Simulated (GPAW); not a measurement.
## Ti2CCl2 MXene monolayer: work function by functional and basis

How far do functional and basis move the work function of Ti2CCl2 MXene monolayer?

Program: GPAW 26.7.0. Level of theory: GPAW, PAW setups; layer in a repeated cell with vacuum, relaxation of atoms and in-plane cell, in the first sound run; inputs show where later runs differ. Results are calculated unless marked as measured.

### 1. Starting point

The cell holds 5 atoms: 2 Cl, 2 Ti and 1 C. Cell: a = 3.100 Å, b = 3.100 Å, c = 23.822 Å, α = 90.0°, β = 90.0°, γ = 120.0°. Vacuum lies along c.

As a file:

```cif
data_structure
_symmetry_space_group_name_H-M 'P 1'
_symmetry_Int_Tables_number 1
_cell_length_a 3.1002
_cell_length_b 3.1002
_cell_length_c 23.8216
_cell_angle_alpha 90.000
_cell_angle_beta 90.000
_cell_angle_gamma 120.000
_cell_volume 198.29
loop_
_atom_site_label
_atom_site_type_symbol
_atom_site_fract_x
_atom_site_fract_y
_atom_site_fract_z
_atom_site_occupancy
Cl1 Cl 0.33333 0.66667 0.37781 1
Ti2 Ti 0.66667 0.33333 0.44865 1
C3 C 0.00000 0.00000 0.50000 1
Ti4 Ti 0.33333 0.66667 0.55135 1
Cl5 Cl 0.66667 0.33333 0.62219 1
```

### 2. Relaxing the atoms

The atoms are relaxed first, since the surface dipole, and with it the work function, follows the positions of the outer layers.

The input, run.py:

```python
import json
import numpy as np
from ase import Atoms
from ase.filters import FrechetCellFilter
from ase.optimize import BFGS
from gpaw import GPAW, PW

slab = Atoms(
    ['Cl', 'Ti', 'C', 'Ti', 'Cl'],
    positions=[
        [-0.00000, 1.78992, 9.00000],
        [1.55012, 0.89496, 10.68753],
        [0.00000, 0.00000, 11.91081],
        [-0.00000, 1.78992, 13.13408],
        [1.55012, 0.89496, 14.82161]],
    cell=[[3.10024, 0.0, 0.0], [-1.55012, 2.68489, 0.0], [0.0, 0.0, 23.8216]],
    pbc=[True, True, True])

slab.calc = GPAW(mode=PW(600), xc='PBE', kpts={'size': (12, 12, 1), 'gamma': True},
                 occupations={'name': 'fermi-dirac', 'width': 0.05}, nbands='160%',
                 convergence={'density': 1e-05}, maxiter=200,
                 symmetry={'tolerance': 1e-3}, txt='slab.txt')
result = {}
# The in-plane cell is free; stress needs a cell that repeats along all three vectors
path = []
opt = BFGS(FrechetCellFilter(slab, mask=[1, 1, 0, 0, 0, 1]), maxstep=0.2)
opt.attach(lambda: path.append((slab.get_potential_energy(), slab.positions.tolist(), slab.get_forces().tolist())))
result['relaxed'] = bool(opt.run(fmax=0.02, steps=45))
result['path'] = path
result['cell'] = slab.cell.tolist()
print('in-plane lattice', slab.cell.cellpar().round(4)[[0, 1, 5]])
energy = slab.get_potential_energy()
fermi = slab.calc.get_fermi_level()
v = slab.calc.get_electrostatic_potential().mean((0, 1)) - fermi
n = slab.calc.get_pseudo_density().mean((0, 1))
L = slab.cell[2, 2]
z = np.arange(len(v)) * L / len(v)
low, high = slab.positions[:, 2].min(), slab.positions[:, 2].max()
below, above = np.interp([low - 6.8, high + 6.8], z, v)
slopes = [np.interp(x, z, np.gradient(v, z)) for x in (low - 6.8, high + 6.8)]
eps = np.array([[slab.calc.get_eigenvalues(k, s) for k in range(len(slab.calc.get_ibz_k_points()))]
                for s in range(slab.calc.get_number_of_spins())]) - fermi
top, bottom = eps[eps < 0].max(), eps[eps > 0].min()
dipole = slab.get_dipole_moment()[2]
print(f'energy {energy:.4f} eV, Fermi level {fermi:.4f} eV, dipole {dipole:.5f} e A')
print(f'potential 6.8 A off the faces, from the Fermi level: lower {below:.4f} eV, upper {above:.4f} eV')
print(f'slope of the potential there: lower {slopes[0]:.5f}, upper {slopes[1]:.5f} eV/A')
print(f'nearest levels on the mesh: {top:.4f} and {bottom:.4f} eV')
print('magnetic moment', round(slab.get_magnetic_moment(), 3))
result.update(energy=energy, fermi=fermi, dipole=dipole, below=below, above=above, slopes=slopes, edges=[top, bottom],
              z=z.tolist(), v=v.tolist(), n=n.tolist(), positions=slab.positions.tolist(),
              forces=slab.get_forces(apply_constraint=False).tolist(), moments=slab.get_magnetic_moments().tolist())
json.dump(result, open('result.json', 'w'))
```

Run with:

```console
$ OMP_NUM_THREADS=1 OPENBLAS_NUM_THREADS=1 python run.py
```

Log:

```text
Step          Energy          fmax
BFGS:    0      -32.646736        1.901930
BFGS:    1      -32.750741        1.172847
BFGS:    2      -32.862900        0.676151
BFGS:    3      -32.901560        0.644557
BFGS:    4      -32.964629        0.836649
BFGS:    5      -33.023121        0.702066
BFGS:    6      -33.061071        0.210332
BFGS:    7      -33.063641        0.124160
BFGS:    8      -33.064445        0.105039
BFGS:    9      -33.065367        0.118928
BFGS:   10      -33.065795        0.060694
BFGS:   11      -33.065947        0.010137
in-plane lattice [  3.2307   3.2307 120.    ]
energy -33.0565 eV, Fermi level -0.1938 eV, dipole 0.00020 e A
potential 6.8 A off the faces, from the Fermi level: lower 4.6194 eV, upper 4.6187 eV
slope of the potential there: lower 0.00017, upper 0.00013 eV/A
nearest levels on the mesh: -0.0122 and 0.0113 eV
magnetic moment 0.0
```

Elapsed: 18 min, on 1 thread of Intel Xeon Platinum 8259CL at 2.50GHz (Skylake/Cascade Lake), shared host; peak memory 0.48 GiB.

This run has no spin polarisation, although Ti can carry a moment.

This step gave:

```yaml
dipole_along_the_normal: 2.02e-4 e·Å
levels_nearest_the_fermi_level_on_the_mesh: -0.01225, 0.01130 eV from the Fermi level
```

The electrostatic potential energy of an electron (without an applied field's), less the Fermi level, planar mean oscillates, so the rows of the table below give means over windows of 1.59 Å about each position, cut where the curve ends. Its maxima inside the range that stand out by 2 % of the span (Å: eV): 9.9: -3.77, 11.5: -7.94, 12.4: -7.94, 13.9: -3.77. Its minima: 9.2: -18.7, 10.9: -16.3, 11.9: -11.7, 13.0: -16.3, 14.6: -18.7.

Table of electrostatic potential energy of an electron (without an applied field's), less the Fermi level, planar mean by z; means over each step:

```
z (Å)  electrostatic potential energy of an electron (without an applied field's), less the Fermi level, planar mean (eV)
 0.80                                                                                                                4.62
 2.39                                                                                                                4.62
 3.98                                                                                                                4.62
 5.57                                                                                                                4.62
 7.16                                                                                                                4.46
 8.75                                                                                                               -7.08
10.34                                                                                                               -9.65
11.93                                                                                                               -9.73
13.52                                                                                                               -9.59
15.11                                                                                                               -6.84
16.70                                                                                                                4.47
18.29                                                                                                                4.62
19.88                                                                                                                4.62
21.47                                                                                                                4.62
23.06                                                                                                                4.62
```

The pseudo valence density, planar mean oscillates, so the rows of the table below give means over windows of 1.41 Å about each position, cut where the curve ends. Its maxima inside the range that stand out by 2 % of the span (Å: e/Å³): 9.4: 0.548, 10.8: 1.36, 13.1: 1.36, 14.5: 0.548. Its minima: 10.1: 0.335, 11.8: 0.540, 13.8: 0.335.

Pseudo valence density, planar mean against z; means over each step:

```
z (Å)  pseudo valence density, planar mean (e/Å³)
 4.93                                      5.2e-6
 6.34                                      5.4e-4
 7.75                                      0.0654
 9.16                                       0.471
10.57                                       0.845
11.98                                       0.623
13.39                                       0.795
14.80                                       0.454
16.21                                      0.0411
17.62                                      3.3e-4
19.03                                      3.3e-6
```

The relaxation lowered the energy of the cell by 0.419 eV (energies extrapolated to zero smearing; the optimiser's log prints free energies). The largest force left on a free atom is 0.010 eV/Å.

### 3. The slab's potential

With the geometry fixed, the planar mean of the potential gives the vacuum level on each side.

This step: GPAW, PAW setups; slab in vacuum (GPAW 26.7.0).

The cell differs from the one that the last finished run ended in (c 23.822 → 23.549 Å).

run.py, as its differences from that of step 2:

```diff
@@ -3,4 +3,2 @@
 from ase import Atoms
-from ase.filters import FrechetCellFilter
-from ase.optimize import BFGS
 from gpaw import GPAW, PW
@@ -10,23 +8,16 @@
     positions=[
-        [-0.00000, 1.78992, 9.00000],
-        [1.55012, 0.89496, 10.68753],
-        [0.00000, 0.00000, 11.91081],
-        [-0.00000, 1.78992, 13.13408],
-        [1.55012, 0.89496, 14.82161]],
-    cell=[[3.10024, 0.0, 0.0], [-1.55012, 2.68489, 0.0], [0.0, 0.0, 23.8216]],
-    pbc=[True, True, True])
+        [0.00000, 1.86523, 9.00000],
+        [1.61534, 0.93261, 10.68378],
+        [0.00000, 0.00000, 11.77440],
+        [0.00000, 1.86523, 12.86501],
+        [1.61534, 0.93261, 14.54879]],
+    cell=[[3.23068, 0.0, 0.0], [-1.61534, 2.79785, 0.0], [0.0, 0.0, 23.5488]],
+    pbc=[True, True, False])
 
-slab.calc = GPAW(mode=PW(600), xc='PBE', kpts={'size': (12, 12, 1), 'gamma': True},
+slab.calc = GPAW(mode=PW(500), xc='PBE', kpts={'size': (12, 12, 1), 'gamma': True},
                  occupations={'name': 'fermi-dirac', 'width': 0.05}, nbands='160%',
                  convergence={'density': 1e-05}, maxiter=200,
+                 poissonsolver={'dipolelayer': 'xy'},
                  symmetry={'tolerance': 1e-3}, txt='slab.txt')
 result = {}
-# The in-plane cell is free; stress needs a cell that repeats along all three vectors
-path = []
-opt = BFGS(FrechetCellFilter(slab, mask=[1, 1, 0, 0, 0, 1]), maxstep=0.2)
-opt.attach(lambda: path.append((slab.get_potential_energy(), slab.positions.tolist(), slab.get_forces().tolist())))
-result['relaxed'] = bool(opt.run(fmax=0.02, steps=45))
-result['path'] = path
-result['cell'] = slab.cell.tolist()
-print('in-plane lattice', slab.cell.cellpar().round(4)[[0, 1, 5]])
 energy = slab.get_potential_energy()
```

Log:

```text
energy -32.9893 eV, Fermi level -0.1425 eV, dipole -0.00010 e A
potential 6.8 A off the faces, from the Fermi level: lower 4.6178 eV, upper 4.6206 eV
slope of the potential there: lower 0.00001, upper -0.00001 eV/A
nearest levels on the mesh: -0.0122 and 0.0114 eV
magnetic moment 0.0
```

It took 1.8 min on 1 thread; peak memory 0.28 GiB.

Numbers from this step:

```yaml
dipole_along_the_normal: -1.02e-4 e·Å
levels_nearest_the_fermi_level_on_the_mesh: -0.01222, 0.01135 eV from the Fermi level
upper_work_function: 4.621 eV
lower_work_function: 4.618 eV
```

Electrostatic potential energy of an electron (without an applied field's), less the Fermi level, planar mean against z:

```
z (Å)  electrostatic potential energy of an electron (without an applied field's), less the Fermi level, planar mean (eV)
  0.0                                                                                                                4.62
  0.5                                                                                                                4.62
  1.0                                                                                                                4.62
  1.5                                                                                                                4.62
  2.0                                                                                                                4.62
  2.5                                                                                                                4.62
  3.0                                                                                                                4.62
  3.5                                                                                                                4.62
  4.0                                                                                                                4.62
  4.5                                                                                                                4.62
  5.0                                                                                                                4.62
  5.5                                                                                                                4.62
  6.0                                                                                                                4.62
  6.5                                                                                                                4.61
  7.0                                                                                                                4.56
  7.5                                                                                                                4.33
  8.0                                                                                                                2.99
  8.5                                                                                                               -4.12
  9.0                                                                                                               -18.6
  9.5                                                                                                               -6.46
 10.0                                                                                                               -5.15
 10.5                                                                                                               -14.7
 11.0                                                                                                               -12.4
 11.5                                                                                                               -8.79
 12.0                                                                                                               -9.43
 12.5                                                                                                               -11.4
 13.0                                                                                                               -15.5
 13.5                                                                                                               -5.81
 14.0                                                                                                               -5.61
 14.5                                                                                                               -18.6
 15.0                                                                                                               -5.53
 15.5                                                                                                                2.68
 16.0                                                                                                                4.28
 16.5                                                                                                                4.56
 17.0                                                                                                                4.61
 17.5                                                                                                                4.62
 18.0                                                                                                                4.62
 18.5                                                                                                                4.62
 19.0                                                                                                                4.62
 19.5                                                                                                                4.62
 20.0                                                                                                                4.62
 20.5                                                                                                                4.62
 21.0                                                                                                                4.62
 21.5                                                                                                                4.62
 22.0                                                                                                                4.62
 22.5                                                                                                                4.62
 23.0                                                                                                                4.62
```

The pseudo valence density, planar mean oscillates, so the rows of the table below give means over windows of 1.51 Å about each position, cut where the curve ends. Its maxima inside the range that stand out by 2 % of the span (Å: e/Å³): 9.2: 0.551, 10.7: 1.38, 12.8: 1.38, 14.3: 0.551. Its minima: 9.8: 0.340, 11.9: 0.540, 13.8: 0.340.

Pseudo valence density, planar mean against z; means over each step:

```csv
z (Å),"pseudo valence density, planar mean (e/Å³)"
5.29,2.8e-5
6.80,0.00451
8.31,0.279
9.82,0.571
11.33,0.795
12.84,0.874
14.35,0.464
15.86,0.0892
17.37,5.6e-4
18.88,3.9e-6
```

The potential is flat to 1.3e-5 eV/Å where it is read, so the vacuum is wide enough.

### 4. Self-consistent run: xc = "vdW-DF2"

The same geometry under vdW-DF2, to see how far the functional moves the levels against the vacuum (the van der Waals functionals take revPBE setups).

run.py, as its differences from that of step 3:

```diff
@@ -16,3 +16,3 @@
 
-slab.calc = GPAW(mode=PW(500), xc='PBE', kpts={'size': (12, 12, 1), 'gamma': True},
+slab.calc = GPAW(mode=PW(500), xc='vdW-DF2', kpts={'size': (12, 12, 1), 'gamma': True},
                  occupations={'name': 'fermi-dirac', 'width': 0.05}, nbands='160%',
```

Log:

```text
energy -179.2127 eV, Fermi level -0.4860 eV, dipole -0.00010 e A
potential 6.8 A off the faces, from the Fermi level: lower 5.0900 eV, upper 5.0927 eV
slope of the potential there: lower -0.00017, upper 0.00017 eV/A
nearest levels on the mesh: -0.0089 and 0.0044 eV
magnetic moment 0.0
```

Run time: 2.2 min. Hardware: 1 thread; peak memory 0.48 GiB.

This step gave:

| Quantity | Value |
| --- | --- |
| levels nearest the Fermi level on the mesh | -0.008919, 0.004447 eV from the Fermi level |
| upper work function | 5.093 eV |
| lower work function | 5.090 eV |

The electrostatic potential energy of an electron (without an applied field's), less the Fermi level, planar mean oscillates, so the rows of the table below give means over windows of 1.6 Å about each position, cut where the curve ends. Its maxima inside the range that stand out by 2 % of the span (Å: eV): 9.8: -3.76, 11.4: -7.96, 12.2: -7.96, 13.8: -3.76. Its minima: 9.0: -18.5, 10.6: -16.4, 11.8: -11.6, 12.9: -16.4, 14.5: -18.5.

Electrostatic potential energy of an electron (without an applied field's), less the Fermi level, planar mean against z; means over each step:

z (Å), electrostatic potential energy of an electron (without an applied field's), less the Fermi level, planar mean (eV) and a bar from the least value:
```
     0.80        5.1 ##############################
     2.40        5.1 ##############################
     4.00        5.1 ##############################
     5.60        5.1 ##############################
     7.20        4.8 #############################
     8.80       -8.0 ####
    10.40      -10.2 
    12.00      -10.3 
    13.60       -9.4 ##
    15.20       -4.0 ############
    16.80        5.0 ##############################
    18.40        5.1 ##############################
    20.00        5.1 ##############################
    21.60        5.1 ##############################
    23.20        5.1 ##############################
```

The pseudo valence density, planar mean oscillates, so the rows of the table below give means over windows of 1.51 Å about each position, cut where the curve ends. Its maxima inside the range that stand out by 2 % of the span (Å: e/Å³): 9.2: 0.553, 10.7: 1.38, 12.8: 1.38, 14.3: 0.553. Its minima: 9.8: 0.336, 11.9: 0.541, 13.8: 0.336.

Pseudo valence density, planar mean against z; means over each step:

| z (Å) | pseudo valence density, planar mean (e/Å³) |
| --- | --- |
| 5.29 | 3.9e-5 |
| 6.80 | 0.00490 |
| 8.31 | 0.279 |
| 9.82 | 0.569 |
| 11.33 | 0.796 |
| 12.84 | 0.873 |
| 14.35 | 0.464 |
| 15.86 | 0.0895 |
| 17.37 | 6.5e-4 |
| 18.88 | 8.1e-6 |

Force by atom:

```
atom  x (eV/Å)  y (eV/Å)  z (eV/Å)   size
 Cl1     0.000     0.000    -0.517  0.517
 Ti2     0.000     0.000    -0.142  0.142
  C3     0.000     0.000     0.000  0.000
 Ti4     0.000     0.000     0.142  0.142
 Cl5     0.000     0.000     0.517  0.517
```

The upper face's work function is 5.093 eV, against 4.621 eV in the first plane-wave PBE run at this geometry.

(Continued in part 2 of 2.)

[Logs are printed without paths, hosts, clocks, repeated set-up lines and the standing remarks that a program may print on its own settings, such as how far it seeks lower states.]

[Hosts, paths, dates, database ids (printed as entryN), source tags and the programs' standing remarks are cut or masked in the printed files.]
